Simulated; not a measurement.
# Os on Al(111), three quarters in the top layer, both faces: core shifts and d bands, part 3 of 4

Aim: core-level shifts, shell centres and work function of Os on Al(111), three quarters in the top layer, both faces. Spin–orbit coupling is left out of the bands throughout.

DFT, PBE, plane-wave PAW, default files, scalar-relativistic (the session's first sound run).

So far, work function, upper face (eV): step 2 (the clean face) 4.09; step 3 (relaxing the atoms) 4.75.

## Step 4: Layer-resolved bands, DOS and potential

The main run: bands along the zone's path, each state's share in the top and middle regions, the DOS and the planar potential. The cell holds 4 small cells, so the bands are unfolded.

Contents of input.yaml:

```yaml
crystal:
  lattice:
    - [5.713422792, 0.0, 0.0]
    - [2.856711396, 4.9479692804, 0.0]
    - [0.0, 0.0, 23.3299803501]
  atoms:
    - { symbol: Os, position: [-0.0331165542, 0.0163350978, 0.6815346464] }
    - { symbol: Os, position: [0.5167814564, 0.0163350978, 0.6815346464] }
    - { symbol: Os, position: [0.0247709668, 0.4504580665, 0.6805251622] }
    - { symbol: Al, position: [0.477247353, 0.5455052939, 0.6982194498] }
    - { symbol: Al, position: [0.8232593427, 0.3370906628, 0.5963459434] }
    - { symbol: Al, position: [0.3396499945, 0.3370906628, 0.5963459434] }
    - { symbol: Al, position: [0.8444383783, 0.8111232434, 0.5986680179] }
    - { symbol: Al, position: [0.3288246471, 0.8423507058, 0.5991220924] }
    - { symbol: Al, position: [0.1666666667, 0.1666666667, 0.5] }
    - { symbol: Al, position: [0.6666666667, 0.1666666667, 0.5] }
    - { symbol: Al, position: [0.1666666667, 0.6666666667, 0.5] }
    - { symbol: Al, position: [0.6666666667, 0.6666666667, 0.5] }
    - { symbol: Al, position: [0.0100739907, -0.0037573295, 0.4036540566] }
    - { symbol: Al, position: [0.4936833388, -0.0037573295, 0.4036540566] }
    - { symbol: Al, position: [-0.011105045, 0.52221009, 0.4013319821] }
    - { symbol: Al, position: [0.5045086862, 0.4909826276, 0.4008779076] }
    - { symbol: Os, position: [0.8664498875, 0.3169982356, 0.3184653536] }
    - { symbol: Os, position: [0.3165518769, 0.3169982356, 0.3184653536] }
    - { symbol: Os, position: [0.8085623666, 0.8828752668, 0.3194748378] }
    - { symbol: Al, position: [0.3560859803, 0.7878280394, 0.3017805502] }
kpoints:
  mp_grid: { grid: [12, 12, 1] }
scf:
  occupations: { method: fermi_dirac, width: 0.05 }
  n_extra_bands: 19
hamiltonian:
  xc: pbe
  pseudopotentials: { kind: paw }
output:
  forces: true
  write_potential: true
  volumetric_format: []
  dos:
    projected:
      site_lists:
        layer_1: [3, 2, 1, 0]
        layer_2: [4, 5, 6, 7]
        layer_3: [8, 9, 10, 11]
        other_layers: [12, 13, 14, 15, 16, 17, 18, 19]
    de: 0.05
    e_range: [-30, 12]
    method: { smearing: { sigma: 0.15, scheme: gaussian } }
  eigenstates:
    kpoints:
      - [0.33333333, -0.33333333, 0.0]
      - [0.25, -0.375, 0.0]
      - [0.16666667, -0.41666667, 0.0]
      - [0.08333333, -0.45833333, 0.0]
      - [0.0, 0.5, 0.0]
      - [-0.08333333, 0.45833333, 0.0]
      # [... 29 more points ...]
      - [0.25, 0.5, 0.0]
      - [0.29166667, -0.41666667, 0.0]
    e_range: [-8.0, 4.0]
    unfold:
      supercell_matrix: [[2, 0, 0], [0, 2, 0], [0, 0, 1]]
      layers:
        axis: 3
        edges: [0.130327, 0.42774, 0.42784, 0.574241, 0.574341, 0.869671]
```

On the command line:

```bash
> dft run input.yaml --threads 4 --pin off --max-ram 14336MiB --backend cpu --events-out ev --progress --plain --runs-dir out
```

Numbers of over 12 decimals in the logs are rounded to 6 here.

The program printed:

```text
[...]
Crystal: 20 atoms, lattice volume = 659.535 Å³
Basis set: ecut = 420 eV, 12941 PW (Γ), exchange–correlation on 80×80×320 points (8 copies of the dense FFT grid, shifted against one another)
Bands: 88, of which v1, the nominal top of the filled ones, is band 69 counted from 1 (68 counted from 0)
Symmetry: 4 space group operations
[...]
k-points: 43 of 144
[...]
SCF iter   1: F=—  HF=-75825.707025 eV  |F-HF|=—  |Δ(HF+E_count)|=         —  Δρ=4.86e-3  dr2=1.89e-1  ethr=1.77e-3  ⟨swp⟩=9.0  Hψ=19547  notcnv=0  defer=52
[...]
SCF iter   8: F=-75825.702140 eV  HF=-75825.702140 eV  |F-HF|=4.97e-8  |Δ(HF+E_count)|=   2.13e-7  Δρ=1.38e-6  dr2=2.03e-8  ethr=7.25e-11  ⟨swp⟩=21.0  Hψ=33093  notcnv=0
SCF 1 converged in 8 iterations: F = -75825.702140 eV  dr2 = 2.03e-8
[...]
SCF converged after 8 iterations
Free energy (F): -75825.702140 eV
[...]
Internal energy: -75825.568939 eV  (E = F + TS)
E sigma→0 (E₀):  -75825.635539 eV
Entropy (-TS):   -0.133201 eV (-6.660 meV/atom)
Fermi energy:    3.482018 eV
[...]
--- Forces (eV/Å), atoms counted from 1 ---
  atom   1  Os     0.03118118     0.00829659    -0.03469452
  atom   2  Os    -0.03118118     0.00829659    -0.03469452
  atom   3  Os     0.00000000    -0.00497266    -0.01042352
  atom   4  Al     0.00000000    -0.00247600     0.01947210
  atom   5  Al     0.01431701    -0.01947265     0.04125471
  atom   6  Al    -0.01431701    -0.01947265     0.04125471
  atom   7  Al     0.00000000     0.01801251     0.06477765
  atom   8  Al     0.00000000     0.01698596     0.07464106
  atom   9  Al     0.00000000     0.03523853     0.13698667
  atom  10  Al    -0.00000000    -0.03523853    -0.13698667
  atom  11  Al     0.04165678     0.00000000     0.00000000
  atom  12  Al    -0.04165678    -0.00000000    -0.00000000
  atom  13  Al    -0.01431701     0.01947265    -0.04125471
  atom  14  Al     0.01431701     0.01947265    -0.04125471
  atom  15  Al    -0.00000000    -0.01801251    -0.06477765
  atom  16  Al     0.00000000    -0.01698596    -0.07464106
  atom  17  Os    -0.03118118    -0.00829659     0.03469452
  atom  18  Os     0.03118118    -0.00829659     0.03469452
  atom  19  Os    -0.00000000     0.00497266     0.01042352
  atom  20  Al    -0.00000000     0.00247600    -0.01947210
  max |Σ_I F_I| component: 2.08e-17 eV/Å
--- Band table (eV; the first three rows and the last of 43) ---
  k-point 0: bands = [... 65 lower, 3.0956, 3.1677, 3.1808, 3.2804, 3.5220, 3.5313, 3.5316, 3.6836, ... 15 higher]
  k-point 1: bands = [... 65 lower, 3.1242, 3.2187, 3.2893, 3.3388, 3.4805, 3.5892, 3.6480, 3.6781, ... 15 higher]
  k-point 2: bands = [... 65 lower, 2.9495, 3.2933, 3.3948, 3.4081, 3.5239, 3.6692, 3.7216, 3.7264, ... 15 higher]
  k-point 42: bands = [... 65 lower, 2.9650, 2.9665, 3.2446, 3.2971, 3.5661, 3.7745, 3.9852, 4.2580, ... 15 higher]
```

It took 1.9 min on 4 threads of Arm Neoverse V1, shared host; peak memory 2.9 GiB.

The column dr2 measures how far the density is from self-consistency, as an energy; F and HF (Harris–Foulkes) agree once it is small.

Numbers from this step:

```
free energy                                    : -75825.7021 eV
energy at zero smearing                        : -75825.6355 eV
smearing term TS                               : 0.1332 eV
Fermi energy                                   : 3.482 eV
share of occupied states in no projected shell : 0.0142 of the occupied states in the window
DOS at the Fermi level                         : 16.44 states/eV/cell
work function, upper face                      : 4.752 eV
work function, lower face                      : 4.752 eV
```

A(k,E), total over k along the path and E. Zero: Fermi level.

Ten even steps from '_' (0.03 eV⁻¹) to '@' (3.71 eV⁻¹), each cell a mean:
```
----====**==**......__......______..--::::::--======--==--==
====::----++::::..................::::==::--++**++++====++==
....--++==----::::....______....::--::::----::::::------::..
::--==----==::::::--::..____..--::..::::--::::....::==..::::
----::..--==--====----==--==--::::::--::--::::::....::::----
--::--==**--------==++++====++++++====++==------======++::--
======##==--------==++##@@%%**++==******++++**##**++++++++++
--==++==::--::------==**##**++====------++**##%%##**====++--
++==--::..::--------==++======--::------**++====--==**--==++
**%%%%##**==------==++==--====++------====--====++----++++++
@@%%##********++****==::....--==++++====++**::__..--++**%%@@
********==----++**==::::--::::==++++++==============**####**
%%####****++++==::::------------------==--====++++++====++%%
##**--::==++==--..................::--------====----==++**##
@@******==++--::::..............::------==++==--====++**##@@
==++::::....--::----::........::--::..----==**++++++**%%##==
__::--..::....::__..::--==----::__..--....::--##%%@@%%==..__
__..::::..::__..::____....______..::____--::--++++--..______
____::::__..::__::::..________..::....--__::==::..__________
______--::__....__..::..____::::__..::....--..______________
______..--..__::..__..::----..____::..__--..________________
________::::..__::..____________--..__--....________________
```
Columns: k along the path (Å⁻¹) from 0 to 3.47; rows upwards: E (eV) from -7.7 to 3.18.

A(k,E), top over k along the path and E. Zero: Fermi level.

Values in eV⁻¹, 12 rows by 16 columns, each cell a mean:
```
0.61 0.51 0.64 0.47 0.26 0.19 0.25 0.21 0.20 0.28 0.45 0.50 0.81 0.71 0.60 0.64
0.26 0.53 0.47 0.39 0.41 0.28 0.12 0.17 0.36 0.41 0.41 0.44 0.30 0.41 0.44 0.28
0.44 0.35 0.46 0.56 0.65 0.71 0.50 0.54 0.51 0.40 0.44 0.47 0.43 0.35 0.35 0.43
0.56 0.56 0.57 0.60 0.66 0.90 1.44 1.28 1.00 1.02 0.89 0.89 1.05 0.87 0.70 0.58
0.64 0.44 0.41 0.56 0.60 0.83 0.99 0.95 0.66 0.55 0.72 0.89 0.87 0.89 0.72 0.66
1.01 1.21 1.10 0.89 0.89 0.87 0.47 0.64 0.90 0.78 0.75 0.66 0.44 0.62 0.90 0.99
0.96 1.12 0.89 0.73 0.79 0.50 0.50 0.47 0.65 0.85 0.77 0.59 0.63 0.66 0.81 0.88
1.16 0.79 0.87 0.75 0.40 0.28 0.26 0.26 0.30 0.53 0.65 0.60 0.52 0.57 0.74 1.17
0.73 0.41 0.32 0.41 0.42 0.46 0.35 0.40 0.47 0.33 0.47 0.69 0.80 0.84 1.09 0.83
0.13 0.39 0.25 0.22 0.27 0.16 0.31 0.26 0.15 0.29 0.23 0.35 0.74 0.69 0.21 0.07
0.04 0.20 0.24 0.25 0.16 0.32 0.16 0.24 0.29 0.20 0.22 0.40 0.17 0.09 0.05 0.04
0.01 0.04 0.28 0.16 0.29 0.08 0.21 0.14 0.17 0.21 0.30 0.15 0.03 0.02 0.03 0.02
```
Columns: k along the path (Å⁻¹) from 0 to 3.47; rows upwards: E (eV) from -7.7 to 3.18.

A(k,E), middle over k along the path and E. Zero: Fermi level.

Ten even steps from '0' (0.00 eV⁻¹) to '9' (1.42 eV⁻¹), each cell a mean:
```
222244800000000001311111232322
321324200000000001231112243333
112534211000000011222211122221
244224100110000200123211114122
221044000012222000211111002222
211382110000000000030111222512
433830000000000000131122223444
237510000000000000012122222452
245200000000000000003222221142
577421000000000000002211111235
952111110000000000113410011259
542100001101110111111343334565
532110000111221110011234443335
541011000000000000001122223345
212101000000000000001133333433
120100100100000010011233333431
022020010011111000100125676200
001112011000000001002115420000
003101101100000010020131000000
000410110010001200200210000000
000121021002221002102200000000
000021002100000020012200000000
```
Columns: k along the path (Å⁻¹) from 0 to 3.47; rows upwards: E (eV) from -7.7 to 3.18.

Peaks of A(k,E) at the labelled points: for each region the eleven nearest the zero at most, each over 6 % of that point's highest, less those above the energy where the solved bands run out; weight and spread sum the levels within three half widths or 0.3 eV, so near peaks share levels. Peaks of the spectral function, the first 40 of 98 rows:

```tsv
point	weight on	E (eV)	A (1/eV)	weight near the peak	rms spread of levels (eV)
K	total	-2.04	3.715	2.699	0.17
K	total	-1.82	3.341	1.663	0.145
K	total	-1.34	2.921	1.528	0.165
K	total	-1.18	3.816	1.494	0.117
K	total	-0.54	1.368	0.782	0.128
K	total	-0.24	3.492	1.316	0.081
K	total	0.52	1.701	0.762	0.1
K	total	0.7	2.109	0.943	0.167
K	total	1.1	1.889	0.557	0.067
K	total	1.46	1.609	0.391	0.042
K	total	2.02	1.363	0.337	0.043
K	top	-2.04	1.081	0.81	0.174
K	top	-1.82	0.992	0.5	0.148
K	top	-1.18	1.702	0.586	0.105
K	top	-0.54	0.515	0.243	0.136
K	top	-0.18	1.171	0.432	0.079
K	top	0.5	0.617	0.271	0.101
K	top	0.7	0.733	0.352	0.176
K	top	0.98	0.531	0.341	0.183
K	top	1.1	0.606	0.195	0.071
K	top	1.46	0.415	0.1	0.048
K	top	2.02	0.466	0.12	0.046
K	middle	-2.18	2.155	0.969	0.142
K	middle	-1.82	1.346	0.659	0.14
K	middle	-1.34	1.173	0.373	0.132
K	middle	-1	0.297	0.08	0.118
K	middle	-0.54	0.33	0.288	0.105
K	middle	-0.26	1.237	0.486	0.131
K	middle	0.52	0.46	0.214	0.095
K	middle	0.7	0.628	0.233	0.132
K	middle	1.12	0.669	0.163	0.047
K	middle	1.46	0.763	0.187	0.034
K	middle	2.02	0.424	0.097	0.029
Γ	total	-2.36	2.212	0.641	0.045
Γ	total	-1.52	2.074	0.635	0.097
Γ	total	-1.18	2.122	1.054	0.128
Γ	total	-0.96	2.858	1.024	0.11
Γ	total	-0.32	4.81	2.011	0.111
Γ	total	0.06	4.811	2.258	0.142
Γ	total	0.2	4.94	1.895	0.081
```

The DOS has structure finer than the step of the table below, so its rows give means over 0.5 eV, whole bins alone (the curve runs from -12.8 to 2.92 eV). Peaks (eV: height): total -4.08: 14.3, -1.88: 19.2, -1.27: 14.8, -0.17: 16.5; Os 5d -3.98: 8.10, -1.88: 11.7, -1.27: 9.39, 0.12: 10.8; Al 3p -4.08: 4.14, -1.88: 5.11, 1.43: 4.30, 1.93: 4.71; Al 3s -5.67: 1.61, -4.67: 2.08, -2.77: 1.58, 2.33: 2.37; Os 6s -4.67: 0.784, -4.08: 0.753, -1.77: 0.914, -0.17: 0.602.

* holds the states left over by the projection beside any projected weight of its own. DOS against E, zero at the Fermi level; means over each step; values in states/eV/cell:

```tsv
E (eV)	total	Os 5d	Al 3p	Al 3s	Os 6s	Os 6p*
-12.0	0	0	0	0	0	0
-11.5	4.5e-4	0	6.4e-5	3.4e-4	4.2e-5	0
-11.0	0.428	6.8e-4	0.0876	0.302	0.0364	0.00101
-10.5	1.19	0.00412	0.415	0.692	0.0785	0.00351
-10.0	1.61	0.00910	0.737	0.733	0.124	0.00699
-9.5	2.42	0.0204	1.19	0.972	0.221	0.0140
-9.0	2.48	0.0382	1.34	0.900	0.181	0.0170
-8.5	2.93	0.0728	1.62	0.972	0.242	0.0218
-8.0	3.64	0.123	2.00	1.13	0.358	0.0296
-7.5	3.70	0.173	2.06	1.11	0.326	0.0347
-7.0	4.44	0.339	2.39	1.30	0.358	0.0431
-6.5	5.11	0.569	2.66	1.39	0.441	0.0515
-6.0	5.69	0.961	2.74	1.42	0.500	0.0613
-5.5	6.29	1.49	2.73	1.51	0.497	0.0716
-5.0	8.09	2.63	2.93	1.83	0.600	0.0962
-4.5	10.7	4.69	3.39	1.82	0.694	0.123
-4.0	13.2	7.37	3.77	1.28	0.659	0.149
-3.5	11.2	6.96	2.93	0.781	0.351	0.153
-3.0	14.3	8.73	3.84	1.25	0.281	0.216
-2.5	16.1	9.93	4.09	1.34	0.492	0.233
-2.0	17.8	10.8	4.82	1.16	0.729	0.301
-1.5	14.2	8.63	3.77	0.784	0.699	0.317
-1.0	12.6	7.83	3.02	0.906	0.487	0.361
-0.5	13.6	8.10	3.27	1.29	0.480	0.496
0.0	16.2	10.4	3.59	1.19	0.538	0.544
0.5	12.8	7.11	3.46	1.24	0.426	0.521
1.0	9.17	3.67	3.29	1.35	0.385	0.473
1.5	8.51	2.01	3.91	1.61	0.357	0.628
2.0	9.64	2.59	4.17	1.83	0.302	0.753
2.5	11.1	3.49	4.21	2.05	0.399	0.902
```

This run's widths, added to any smearing of the DOS itself: Gaussian 0.35 eV, Lorentzian 0.2 eV plus 0.08 an eV of depth. Intensity against binding energy, zero at the Fermi level; values in % of the maximum within 13 eV:

```tsv
binding energy (eV)	21.2 eV	150 eV	1253.6 eV	1486.7 eV	8047.8 eV
-1	3.59	3.79	3.63	3.62	3.63
0	52.5	50.8	52.5	52.5	52.5
1	80.0	78.2	80.0	80.0	80.0
2	99.7	99.8	99.7	99.7	99.6
3	83.3	84.8	83.5	83.4	82.5
4	63.0	71.7	64.2	64.1	64.5
5	29.9	50.7	32.8	32.5	33.5
6	13.1	35.9	15.9	15.6	16.6
7	6.17	27.5	8.77	8.47	9.27
8	3.24	21.4	5.50	5.24	5.95
9	1.89	15.9	3.70	3.49	3.93
10	1.18	10.9	2.55	2.40	2.67
11	0.711	5.15	1.38	1.31	1.42
12	-	1.88	0.653	0.631	0.672
```

Maxima picked by a test of local sharpness, so broad peaks and shoulders can be missing; peaks within 0.45 eV of a curve's cut are left out. Valence peaks, by row:

```tsv
photon energy (eV)	binding energy (eV)	height (% of the maximum within 13 eV)	main shell	its share (%)
21.2	1.95	100	Os 5d	98.7
21.2	0.35	81.72	Os 5d	98.41
150	3.95	71.87	Os 5d	55.96
150	1.95	100	Os 5d	63.08
150	0.4	81.3	Os 5d	63.02
1254	1.95	100	Os 5d	95.46
1254	0.35	82.01	Os 5d	94.85
1487	1.95	100	Os 5d	95.86
1487	0.35	81.98	Os 5d	95.27
8048	1.95	100	Os 5d	93.7
8048	0.35	81.99	Os 5d	93.12
```

The planar mean, electrostatic potential oscillates, so the rows of the table below give means over windows of 2.04 Å about each position, cut where the curve ends. Its maxima inside the range that stand out by 2 % of the span (Å: eV): 8.5: -2.76, 10.5: -0.789, 12.8: -0.789, 14.9: -2.76. Its minima: 7.4: -16.2, 9.5: -7.38, 11.7: -7.46, 13.9: -7.38, 15.9: -16.2.

From the Fermi level. Table of planar mean, electrostatic potential by z; means over each step:

```tsv
z (Å)	planar mean, electrostatic potential (eV)
1.02	4.75
3.06	4.75
5.10	4.21
7.14	-9.11
9.18	-5.57
11.22	-4.86
13.26	-4.60
15.30	-9.25
17.34	0.363
19.38	4.72
21.42	4.75
```

The intensity has structure finer than the step of the table below, so its rows give means over 1 eV, whole bins alone (the curve runs from -12.8 to 1.43 eV). Peaks (eV: height): Os L-beta5 -2.3: 100.0; Al K-beta -2.0: 99.9; Al K-beta, E along x -2.1: 90.2; Al K-beta, E along y -2.0: 90.9; Al K-beta, E along z -2.0: 119.

Shapes are the site's partial DOS without matrix elements, which overweights lines from ligand s bands. Table of intensity by emission energy less the core level's binding energy, zero at the Fermi level; means over each step; values in % of the unpolarised maximum:

```tsv
emission energy less the core level's binding energy (eV)	Os L-beta5	Al K-beta	Al K-beta, E along x	Al K-beta, E along y	Al K-beta, E along z	Al L2,3
-12	9.95	3.70	3.78	3.79	3.51	5.21
-11	12.4	8.38	8.72	8.74	7.67	19.5
-10	15.8	18.8	19.6	19.7	17.0	39.1
-9	20.7	30.8	32.2	32.2	28.0	49.6
-8	27.7	42.7	43.0	43.4	41.7	59.3
-7	37.6	53.2	52.2	53.1	54.4	70.0
-6	51.1	62.1	59.3	61.4	65.7	80.4
-5	67.6	69.9	68.7	70.6	70.5	94.7
-4	84.2	78.5	80.7	81.4	73.5	73.9
-3	96.3	86.1	83.3	80.1	94.7	68.6
-2	99.2	96.6	88.4	87.5	114	64.3
-1	91.0	77.5	75.4	73.6	83.2	56.8
0	73.9	44.4	44.2	42.3	44.4	40.3
```

The broadened DOS, unweighted empty DOS by E, zero at the Fermi level; read off at these points:

```tsv
E (eV)	broadened DOS, unweighted empty DOS (states/eV/cell)
-0.93	1.3e-4
-0.82	0.00100
-0.72	0.00603
-0.62	0.0296
-0.42	0.391
-0.33	1.06
-0.23	2.38
-0.12	4.48
-0.03	7.13
0.07	9.77
0.17	11.8
0.38	13.0
0.47	12.7
0.57	12.2
0.68	11.5
0.78	10.8
0.88	10.1
0.97	9.49
1.07	9.06
1.27	8.73
1.38	8.67
1.48	8.59
1.57	8.55
1.68	8.62
1.77	8.84
1.88	9.19
2.08	10.0
2.17	10.4
2.27	10.7
2.38	10.9
```

The spectra weight each projected shell by its atomic cross section (Dirac–Hartree–Slater) and angular factor, for unpolarised light with the analyser at 90° from the beam. Broadening, on top of any smearing of the DOS itself: a Gaussian of 0.35 eV and a Lorentzian of 0.2 eV plus 0.08 times the binding energy (full widths), Fermi edge at 77 K. Each atom is damped by exp[−depth/(λ cos θ)], θ = 0° from the normal, λ from the universal curve. Curves are cut 10 eV under the photon energy, above any shell that the free atom's threshold puts out of reach, or at the lower edge of the window: 11.2 eV at 21.2 eV, 12.8 eV at 150 eV, 12.8 eV at 1253.6 eV, 12.8 eV at 1486.7 eV and 12.8 eV at 8047.8 eV. A star in tables and legends marks shells that hold the states left over by the projection (1.4 % of the filled ones), a stand-in for orbitals that the files don't project on. Dipole terms alone, which is rough above 3 keV; no background, satellites or final-state effects.

Share of each shell in the spectrum's area (%), by photon energy:

```tsv
shell	21.2 eV	150 eV	1253.6 eV	1486.7 eV	8047.8 eV
Al 3s	1.2	20.8	5.9	5.4	4.7
Al 3p	0.8	28.4	1.5	1.1	0.2
Os 6s	0.1	2.0	1.5	1.6	5.7
Os 5d	97.6	48.6	90.9	91.7	88.8
```

Regions along c: top from 13.4 to 20.3 Å, middle from 10.0 to 13.4 Å.

The largest force component on a free atom is 0.075 eV/Å, so the geometry isn't quite at rest for these settings. At the Fermi level the DOS is 16.44 states/eV a cell, and on the broadened curves Os 5d holds 65 % of the total there.

(Continued in part 4 of 4.)

[Logs are printed without paths, hosts, clocks, repeated set-up lines and the standing remarks that a program may print on its own settings, such as how far it seeks lower states.]

[Hosts, paths, dates, database ids (printed as entryN), source tags and the programs' standing remarks are cut or masked in the printed files.]

[Maps of the electrostatic potential energy from the program leave out the sawtooth potential of an applied field or a dipole correction, so their vacuum need not be flat; work functions include it.]
